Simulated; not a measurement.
**2H-GdCl2 monolayer in a perpendicular field**

What dipole does a perpendicular field induce in the 2H-GdCl2 monolayer, and does the gap follow? A positive field points along +c.

Calculated with an electronic-structure code; plane-wave DFT, r2SCAN-D4, built-in PAW.

## 1. The starting structure

The cell holds 3 atoms: 2 Cl and 1 Gd. Its edges and angles: a = 3.818 Å, b = 3.818 Å, c = 38.574 Å, α = 90.0°, β = 90.0°, γ = 120.0°. Vacuum lies along c.

## 2. Relaxation

The starting cell is a guess, so the in-plane lattice and the atoms are relaxed first, with the slab cut off from its images along the normal.

input.yaml

```yaml
crystal:
  lattice:
    - [3.818496, 0.0, 0.0]
    - [-1.909248, 3.3069145402, 0.0]
    - [0.0, 0.0, 38.574281441]
  atoms:
    - { symbol: Cl, position: [0.3333333333, 0.6666666667, 0.4510777479] }
    - { symbol: Gd, position: [0.0, 0.0, 0.5], spin: 7.0 }
    - { symbol: Cl, position: [0.3333333333, 0.6666666667, 0.5489222521] }
  periodic: [true, true, false]
magnetization:
  spin_polarized: true
kpoints:
  mp_grid: { grid: [12, 12, 1] }
hamiltonian:
  xc: r2scan
  dispersion: d4
scf:
  occupations: { method: fermi_dirac, width: 0.05 }
  convergence: { dr2_threshold: 1.0e-09 }
relax:
  f_tol: 0.004
  max_steps: 90
  cell: {}
output:
  write_potential: true
  write_density: true
  volumetric_format: npy
```

Command:

```
$ dft run input.yaml --threads 4 --pin off --max-ram 6144MiB --backend cpu --events-out ev --progress --plain --runs-dir out
```

Numbers of over 12 decimals in the logs are rounded to 6 here.

The program printed:

```text
Warning: relax.cell: scf.convergence.dr2_threshold = 1e-9 eV is looser than the 1.58118741785e-10 eV advised for a relaxation that steers and ends on the stress (1e-10 eV for each atom of the cell: 3, times the square of relax.cell.stress_2d_tol = 0.05 N/m over 13.8 Å (the atoms' height at the walk's start and 5 Å past either face), 3.630e-2 GPa, over a crystal's default 0.05). What an SCF threshold leaves in a stress goes as its square root, and in the free energy as the threshold itself, and one threshold admits the most on a small cell: [figures from the program's tests cut] Set scf.convergence.dr2_threshold to 1.58118741785e-10 eV or tighter. [rest of the remark cut]
Engine: dft, x86_64-unknown-linux-gnu
Pseudopotentials: kind: paw
Pseudopotential: Cl, paw, valence charge 7, recommended cutoff 500 eV (meta_gga), Cl.paw
Pseudopotential: Gd, paw, valence charge 18, recommended cutoff 500 eV (meta_gga), Gd.paw
Functional definition: r2SCAN
  parameter k0 = 0.174
  parameter k1 = 0.065
  parameter a1 = 4.9479
  exchange = r2scan_x(k0 = k0, k1 = k1, a1 = a1)
  correlation = r2scan_c
Crystal: 3 atoms, lattice volume = 487.094 Å³
Basis set: ecut = 500 eV, 12195 PW (Γ), exchange–correlation on 120×120×1152 points (64 copies of the dense FFT grid, shifted against one another)
Bands: 24, of which v1, the nominal top of the filled ones, is band 16 counted from 1 (15 counted from 0)
Symmetry: 12 space group operations
Space group: P-6m2 (ITA 187), of the structure as read, at distance tolerance 7.9e-5 Å
Magnetic group: BNS 187.209 (UNI 1439), of the structure as read, at distance tolerance 7.9e-5 Å
k-points: 19 of 144 (time reversal used)
Non-local potential: Cl, projectors of the file, l = 0: 2, l = 1: 2, l = 2: 2
Non-local potential: Gd, projectors of the file, l = 0: 3, l = 1: 2, l = 2: 2, l = 3: 3
PAW form: soft (Blöchl's): semilocal exchange-correlation on the pseudo side does not see the compensation charge
PAW frozen core: Cl, regenerated for the run's functional (the file was generated under x = pbe(κ = 0.804, μ = 0.219515), c = pbe(β = 0.066725))
PAW frozen core: Gd, regenerated for the run's functional (the file was generated under x = pbe(κ = 0.804, μ = 0.219515), c = pbe(β = 0.066725))
PAW one-centre angular grid: Cl, 302 points (default); XC on 160 Gauss nodes
PAW one-centre angular grid: Gd, 2702 points (default); XC on 224 Gauss nodes
Initial density: superposition of atomic densities (neutral atoms: chi_scale 0, normalization atom)
Starting moments: Σ|m| = 7 μB on 1 of 3 sites
Initial wavefunctions: pseudopotential atomic-orbital guess
Functional: x = r2scan, c = r2scan; τ floored in thin density (d = 2e-4 eV/Å³)
SCF iter   1: F=—  HF=-11519.726522 eV  |F-HF|=—  |Δ(HF+E_count)|=         —  Δρ=1.16e-2 (↑6.73e-3 ↓1.16e-2)  dr2=1.02e0  dr2_τ=2.43e-2  dr2_m=2.42e-1  M=7.506 μB ∫|m|=7.523 μB  β_m=1.00  ethr=3.10e-3  ⟨swp⟩=12.8  Hψ=6741  notcnv=0
Mixer restart at iter 1: flushing history
preconditioner: auto → LDOS  [metal: Δε(μ)=0.013 eV  Ē_g=9.559 eV  σ=0.050 eV  W_gap=0.06  n_scr=20 (ndim 8)  ℏωp=8.2 eV  f_vac=0.804  D(μ)=4.74/eV (n_scr^D=16)]
spin=Collinear: LDOS preconditioning applied to the charge; magnetization (m = ρ↑ − ρ↓) channel mixes plain (no charge-response kernel on spin).
SCF iter   2: F=—  HF=-11519.880749 eV  |F-HF|=—  |Δ(HF+E_count)|=   1.54e-1  Δρ=5.84e-3 (↑3.96e-3 ↓5.84e-3)  dr2=5.17e-1  dr2_τ=3.48e-3  dr2_m=1.55e-2  M=7.696 μB ∫|m|=7.723 μB  β_m=1.00  ethr=3.10e-3  ⟨swp⟩=4.1  Hψ=2212  notcnv=0  defer=1  κ⁻¹=1.0e0(r=1)
SCF iter   3: F=—  HF=-11519.913219 eV  |F-HF|=—  |Δ(HF+E_count)|=   3.25e-2  Δρ=2.90e-3 (↑2.58e-3 ↓2.90e-3)  dr2=1.14e-1  dr2_τ=2.40e-3  dr2_m=4.88e-4  M=7.794 μB ∫|m|=7.838 μB  β_m=1.00  ethr=1.62e-3  ⟨swp⟩=5.1  Hψ=2516  notcnv=0  defer=3  κ⁻¹=1.7e-1(r=2)
SCF iter   4: F=—  HF=-11520.142166 eV  |F-HF|=—  |Δ(HF+E_count)|=   2.29e-1  Δρ=1.64e-3 (↑1.32e-3 ↓1.64e-3)  dr2=2.06e-2  dr2_τ=5.07e-4  dr2_m=1.34e-3  M=7.867 μB ∫|m|=7.916 μB  β_m=1.00  ethr=3.57e-4  ⟨swp⟩=4.4  Hψ=2391  notcnv=0  defer=3  κ⁻¹=2.1e-2(r=3)
SCF iter   5: F=—  HF=-11520.185227 eV  |F-HF|=—  |Δ(HF+E_count)|=   4.31e-2  Δρ=1.41e-3 (↑1.02e-3 ↓1.41e-3)  dr2=1.11e-2  dr2_τ=2.39e-4  dr2_m=1.29e-3  M=7.906 μB ∫|m|=7.953 μB  β_m=1.00  ethr=6.45e-5  ⟨swp⟩=3.7  Hψ=2137  notcnv=0  defer=7  κ⁻¹=3.1e-3(r=4)
SCF iter   6: F=—  HF=-11520.289568 eV  |F-HF|=—  |Δ(HF+E_count)|=   1.04e-1  Δρ=5.01e-4 (↑3.69e-4 ↓5.01e-4)  dr2=3.66e-3  dr2_τ=5.75e-5  dr2_m=1.09e-4  M=7.998 μB ∫|m|=8.052 μB  β_m=1.00  ethr=3.46e-5  ⟨swp⟩=3.3  Hψ=2115  notcnv=0  defer=7  κ⁻¹=6.1e-4(r=5)
SCF iter   7: F=—  HF=-11520.289183 eV  |F-HF|=—  |Δ(HF+E_count)|=   3.85e-4  Δρ=3.65e-4 (↑3.34e-4 ↓3.65e-4)  dr2=1.38e-3  dr2_τ=3.29e-5  dr2_m=3.01e-5  M=7.999 μB ∫|m|=8.051 μB  β_m=1.00  ethr=1.14e-5  ⟨swp⟩=2.9  Hψ=2011  notcnv=0  defer=7  κ⁻¹=4.4e-4(r=6)
SCF iter   8: F=—  HF=-11520.295097 eV  |F-HF|=—  |Δ(HF+E_count)|=   5.91e-3  Δρ=5.71e-4 (↑1.60e-4 ↓5.71e-4)  dr2=1.41e-3  dr2_τ=7.43e-6  dr2_m=4.76e-4  M=8.000 μB ∫|m|=8.058 μB  β_m=1.00  ethr=4.33e-6  ⟨swp⟩=2.6  Hψ=1947  notcnv=0  defer=7  κ⁻¹=2.3e-4(r=7)
SCF iter   9: F=—  HF=-11520.296094 eV  |F-HF|=—  |Δ(HF+E_count)|=   9.97e-4  Δρ=3.09e-4 (↑9.46e-5 ↓3.09e-4)  dr2=4.42e-4  dr2_τ=2.60e-6  dr2_m=1.36e-4  M=8.000 μB ∫|m|=8.058 μB  β_m=1.00  ethr=4.33e-6  ⟨swp⟩=2.9  Hψ=1693  notcnv=0  defer=7  κ⁻¹=5.6e-5(r=8)
SCF iter  10: F=—  HF=-11520.296988 eV  |F-HF|=—  |Δ(HF+E_count)|=   8.94e-4  Δρ=9.43e-5 (↑4.18e-5 ↓9.43e-5)  dr2=4.95e-5  dr2_τ=6.20e-7  dr2_m=1.20e-5  M=8.000 μB ∫|m|=8.057 μB  β_m=1.00  ethr=1.38e-6  ⟨swp⟩=2.5  Hψ=1856  notcnv=0  defer=7  κ⁻¹=3.2e-5(r=8)
SCF iter  11: F=—  HF=-11520.297178 eV  |F-HF|=—  |Δ(HF+E_count)|=   1.90e-4  Δρ=2.83e-5 (↑1.67e-5 ↓2.83e-5)  dr2=3.57e-6  dr2_τ=1.13e-7  dr2_m=1.25e-6  M=8.000 μB ∫|m|=8.057 μB  β_m=1.00  ethr=1.55e-7  ⟨swp⟩=2.5  Hψ=1763  notcnv=0  defer=7  κ⁻¹=1.1e-5(r=8)
SCF iter  12: F=—  HF=-11520.297205 eV  |F-HF|=—  |Δ(HF+E_count)|=   2.68e-5  Δρ=2.16e-5 (↑7.80e-6 ↓2.16e-5)  dr2=2.62e-6  dr2_τ=2.61e-8  dr2_m=4.46e-7  M=8.000 μB ∫|m|=8.057 μB  β_m=1.00  ethr=1.11e-8  ⟨swp⟩=3.5  Hψ=2020  notcnv=0  defer=7  κ⁻¹=1.5e-5(r=8)
SCF iter  13: F=—  HF=-11520.297204 eV  |F-HF|=—  |Δ(HF+E_count)|=   5.70e-7  Δρ=1.11e-5 (↑3.91e-6 ↓1.11e-5)  dr2=7.20e-7  dr2_τ=4.90e-9  dr2_m=1.18e-7  M=8.000 μB ∫|m|=8.057 μB  β_m=1.00  ethr=8.19e-9  ⟨swp⟩=1.8  Hψ=1373  notcnv=0  defer=7  κ⁻¹=3.4e-6(r=8)
[...]
relax step   4: F+E_penalty+E_count = -11520.49351178 eV  Δ(F+E_penalty+E_count) = -2.937e-3 eV  max|allowed force component| = 1.585e-2 eV/Å  Δτ_max = 0.0063 Å  P = -0.117 N/m  Ω = 469.234 Å³  energy of the carried Pulay correction = +6.661e-4 eV  fix = [c, alpha, beta]  reactions: c -0.000 N/m  (9 SCF iters, accepted)
[...]
relax step   5: F+E_penalty+E_count = -11520.49368993 eV  Δ(F+E_penalty+E_count) = -1.781e-4 eV  max|allowed force component| = 4.018e-4 eV/Å  Δτ_max = 0.0002 Å  P = +0.002 N/m  Ω = 467.907 Å³  energy of the carried Pulay correction = +7.166e-4 eV  fix = [c, alpha, beta]  reactions: c +0.000 N/m  (8 SCF iters, accepted)
Initial wavefunctions: pseudopotential atomic-orbital guess (no wavefunctions were taken with the density)
iter 1 solved again at ethr=7.17e-7 eV; its pass at ethr=3.10e-3 eV (dr2=2.29e-4 eV) is discarded
SCF iter   1: F=—  HF=-11520.492885 eV  |F-HF|=—  |Δ(HF+E_count)|=         —  Δρ=1.94e-5 (↑1.05e-5 ↓1.94e-5)  dr2=3.68e-7  dr2_τ=1.10e-6  dr2_m=1.17e-7  M=8.000 μB ∫|m|=8.067 μB  β_m=1.00  ethr=7.17e-7  ⟨swp⟩=6.1  Hψ=10963  notcnv=0
eigensolver tolerance schedule: the retry pair's looser diagonalisation over-reported the residual by 621.66 of it (diagonalisation noise at 0.17 of the residual, at the tolerance the schedule requests for it); recorded, not acted on — ethr = c·dr2/N_el stays at c = 1.0e-1
preconditioner: auto → Resta (q_TF=auto, 1.745 Å⁻¹)  ε∞=1.7  [insulator: Δε(μ)=0.896 eV  Ē_g=9.824 eV  σ=0.050 eV  W_gap=1.00  n_scr=20 (ndim 8)  ℏωp=8.4 eV  f_vac=0.817  D(μ)=0.00/eV (n_scr^D=0)  ε∞_Penn≈1.7  vacuum switching on, ρ_ref=7.0e-3 e/Å³]
spin=Collinear: Resta preconditioning applied to the charge; magnetization (m = ρ↑ − ρ↓) channel mixes plain (no charge-response kernel on spin).
SCF iter   2: F=—  HF=-11520.492994 eV  |F-HF|=—  |Δ(HF+E_count)|=   1.09e-4  Δρ=1.06e-5 (↑1.03e-5 ↓1.06e-5)  dr2=1.84e-7  dr2_τ=9.68e-8  dr2_m=8.99e-10  M=8.000 μB ∫|m|=8.067 μB  β_m=1.00  ethr=1.15e-9  ⟨swp⟩=4.5  Hψ=2590  notcnv=0  κ⁻¹=1.0e0(r=1)
SCF iter   3: F=—  HF=-11520.492995 eV  |F-HF|=—  |Δ(HF+E_count)|=   4.54e-7  Δρ=6.66e-6 (↑6.66e-6 ↓6.60e-6)  dr2=7.49e-8  dr2_τ=3.95e-8  dr2_m=3.49e-10  M=8.000 μB ∫|m|=8.067 μB  β_m=1.00  ethr=5.76e-10  ⟨swp⟩=2.3  Hψ=1497  notcnv=0  κ⁻¹=4.0e-2(r=2)
SCF iter   4: F=—  HF=-11520.492995 eV  |F-HF|=—  |Δ(HF+E_count)|=   3.04e-7  Δρ=1.11e-6 (↑1.11e-6 ↓1.01e-6)  dr2=2.95e-9  dr2_τ=1.05e-9  dr2_m=7.20e-11  M=8.000 μB ∫|m|=8.067 μB  β_m=1.00  ethr=2.34e-10  ⟨swp⟩=2.9  Hψ=1792  notcnv=0  κ⁻¹=7.2e-3(r=3)
SCF iter   5: F=—  HF=-11520.492995 eV  |F-HF|=—  |Δ(HF+E_count)|=   6.34e-9  Δρ=2.91e-7 (↑2.43e-7 ↓2.91e-7)  dr2=4.04e-10  dr2_τ=3.08e-11  dr2_m=5.29e-11  M=8.000 μB ∫|m|=8.067 μB  β_m=1.00  ethr=3.13e-12  ⟨swp⟩=13.1  Hψ=8545  notcnv=0  κ⁻¹=8.8e-4(r=4)
SCF iter   6: F=-11520.492995 eV  HF=-11520.492995 eV  |F-HF|=4.07e-10  |Δ(HF+E_count)|=  6.91e-11  Δρ=1.44e-7 (↑1.44e-7 ↓1.38e-7)  dr2=1.25e-10  dr2_τ=7.02e-12  dr2_m=2.54e-12  M=8.000 μB ∫|m|=8.067 μB  ethr=1.26e-12  ⟨swp⟩=8.0  Hψ=4635  notcnv=0
SCF 6 converged in 6 iterations: F = -11520.492995 eV  dr2 = 1.25e-10
relax step   6: F+E_penalty+E_count = -11520.49299498 eV  Δ(F+E_penalty+E_count) = +6.949e-4 eV  max|allowed force component| = 3.743e-4 eV/Å  Δτ_max = 0.0000 Å  P = -0.000 N/m  Ω = 467.907 Å³  fix = [c, alpha, beta]  reactions: c -0.000 N/m  stress off target by 3.25e-4 N/m on what of the cell is left free  SCF on the basis re-selected at this cell (its energy is not comparable with the rows above)  (6 SCF iters)
basis re-selected at this cell: Δ(F+E_penalty+E_count) = +6.949e-4 eV, ΔP = -0.002 N/m vs the last step (what re-selecting the basis moved, of the pressure what is left beyond the Pulay correction that the steps carried, after the strain that the cell walked since its last selection, with what the two solves' SCF thresholds leave and, on support functions, any second-order correction that the steps lacked; it is no m [...]
WARN: The output density's exchange-correlation potential varies sharply where the density is thin. Do not read a vacuum level from v_tot or v_xc, or from such a field of the output density. On a cell that repeats whose density bears no net charge and no dipole along the vacuum's axis use v_es (v_loc + v_h of the components); under efield.dipole_correction with no amplitude use v_es + v_field, which holds any externa [...]
SCF converged after 6 iterations
Stability not checked: this state was not tested for a lower state beside it, because the mixer in use, unlike msr1, does not test its closes by its own steps (another_mixer; see scf.mixing.algorithm and scf.lower_state_search)
Magnetization: 8.0000 μB (20.0000 up, 12.0000 down)
Absolute magnetization: 8.0653 μB (∫|ρ↑−ρ↓|, with the PAW one-centre terms)
Spin contamination: 0.0139 ħ² per cell (⟨S²⟩ above its minimum at these occupations)
Per-site moments (μB) at R_I (Å): [(0.011157, 1.146587), (7.300037, 1.146587), (0.011157, 1.146587)]
Free energy (F): -11520.492995 eV
Harris-Foulkes:  -11520.492995 eV  (|F-HF|=4.07e-10)
Internal energy: -11520.492986 eV  (E = F + TS)
E sigma→0 (E₀):  -11520.492990 eV
Entropy (-TS):   -0.000009 eV (-0.003 meV/atom)
Fermi energy:    -4.185083 eV
--- Per-component energies (eV) ---
  E_band       = -551.307252
  E_kinetic    = 727.594086
  E_local      = -65201.521512  (includes V_loc(G=0)·N_el)
  E_nonlocal   = 339.740383
  E_hartree    = 32096.477639
  E_xc         = -435.904501
  E_vxc        = -555.319192  (∫ρ·V_xc dr)
  E_paw        = -7800.303069  (= ΣΔE_a)
  E_vpaw       = -84.455211  (= ΣTr[D̂ρ^β])
  E_aug_tail   = 0.000073  (compensation charges beyond the density's cutoff)
  E_vtau       = 29.699571  (kinetic-family band-sum trace: ∫τ·v_τ [+ j·A + Jᵃ·Aᵃ] dr)
  E_ewald      = 28753.530709
  E_disp       = -0.173307  (pairwise vdW)
  E_core_change = 0.066512  (= ΣΔE_core)
  E_smearing   = -0.000009  (= −TS)
  E_closure    = -0.000000  (closes the sum)
  Σ components = -11520.492995   (vs F -11520.492995, Δ=0.00e0)
--- Forces (eV/Å), atoms counted from 1 ---
  atom   1  Cl    -0.00000000    -0.00000000     0.00037426
  atom   2  Gd    -0.00000000    -0.00000000     0.00000000
  atom   3  Cl    -0.00000000    -0.00000000    -0.00037426
  max |Σ_I F_I| component: 2.87e-16 eV/Å
--- 2D stress c σ (N/m, compression-positive) ---
       -0.000325       0.000000       0.000000
        0.000000      -0.000325       0.000000
        0.000000       0.000000       0.000000
  P = ½ c Tr σ = -0.0003 N/m
--- Band table (eV; the first three rows and the last of 38) ---
  k-point 0 ↑: bands = [... 12 lower, -10.6234, -10.5840, -9.2714, -9.2714, -9.1055, -8.9097, -8.9097, -4.5803, ... 4 higher]
  k-point 1 ↑: bands = [... 12 lower, -10.5943, -10.5920, -9.4317, -9.2512, -9.1971, -8.9649, -8.9268, -4.6493, ... 4 higher]
  k-point 2 ↑: bands = [... 12 lower, -10.6117, -10.5255, -9.8086, -9.4309, -9.2019, -9.1110, -8.9871, -4.8574, ... 4 higher]
  k-point 18 ↓: bands = [... 12 lower, -3.5174, -3.5038, -3.4898, -3.4771, -3.3983, -3.3223, -3.3162, -2.2127, ... 4 higher]
  the weakly bound empty levels are not read free of the cell's end (no_gap_told)
--- Relaxed structure (5 steps of the walk, 5 accepted, 1 SCFs on fresh bases) ---
  F+E_penalty+E_count = -11520.49299498 eV   max|allowed force component| = 3.743e-4 eV/Å   (the final SCF, on the basis selected at the relaxed cell)
  cell:  # Å, volume = 467.9065 Å³
    - [3.742530, -8.433906163182297e-18, 0.0]
    - [-1.871265, 3.241126, 0.0]
    - [0.0, 0.0, 38.574281441]
  atoms:
    - { symbol: Cl, position: [0.333333, 0.666667, 0.454671] }
    - { symbol: Gd, position: [0, -2.878355989888598e-17, 0.5] }
    - { symbol: Cl, position: [0.333333, 0.666667, 0.545329] }
```

Wall time 2.2 min (4 threads of Intel Xeon Platinum 8375C at 2.90GHz (Ice Lake), shared host); peak memory 2 GiB.

Step by step:

```
step  energy less that of the first step (eV)  largest force component (eV/Å)  volume (Å³)
   1                                   0.0000                          1.0161       487.09
   2                                  -0.1733                          0.2819       482.92
   3                                  -0.1934                          0.0290       474.99
   4                                  -0.1963                          0.0158       469.23
   5                                  -0.1965                          0.0004       467.91
  6*                                  -0.1958                          0.0004       467.91
```

Relaxation steps marked * repeat the geometry before them on a plane-wave basis chosen anew for their cell, so energy and pressure can jump there.

Forces are held to the 12 operations that the run works with; a distortion that breaks them can't arise in this run.

```
cell as run  before  after  change
      a (Å)   3.818  3.743  -2.0 %
      b (Å)   3.818  3.743  -2.0 %
```

The atoms that moved most (Å, along periodic axes as changes of fractional coordinates times the final cell, across vacuum about the mean position):

```
atom     dx     dy      dz  length
 Cl1  0.000  0.000   0.139   0.139
 Cl3  0.000  0.000  -0.139   0.139
```

The relaxed structure:

```xyz
3
Lattice="3.7425 0.0000 0.0000 -1.8713 3.2411 0.0000 0.0000 0.0000 38.5743" Properties=species:S:1:pos:R:3
Cl    0.0000    2.1608   17.5386
Gd    0.0000    0.0000   19.2871
Cl    0.0000    2.1608   21.0357
```

This step gave:

- total moment: 8.000 μB
- site moments: 0.01116, 7.300, 0.01116 μB

Site moment by atom:

```
atom  site moment (μB)
 Cl1              0.01
 Gd2              7.30
 Cl3              0.01
```

The lattice constant a goes from 3.818 to 3.743 Å.

[end of part 1 of 3]

[Logs are printed without paths, hosts, clocks, repeated set-up lines and the standing remarks that a program may print on its own settings, such as how far it seeks lower states.]

[Hosts, paths, dates, database ids (printed as entryN), source tags and the programs' standing remarks are cut or masked in the printed files.]

[Maps of the electrostatic potential energy from the program leave out the sawtooth potential of an applied field or a dipole correction, so their vacuum need not be flat; planar profiles and work functions include it.]
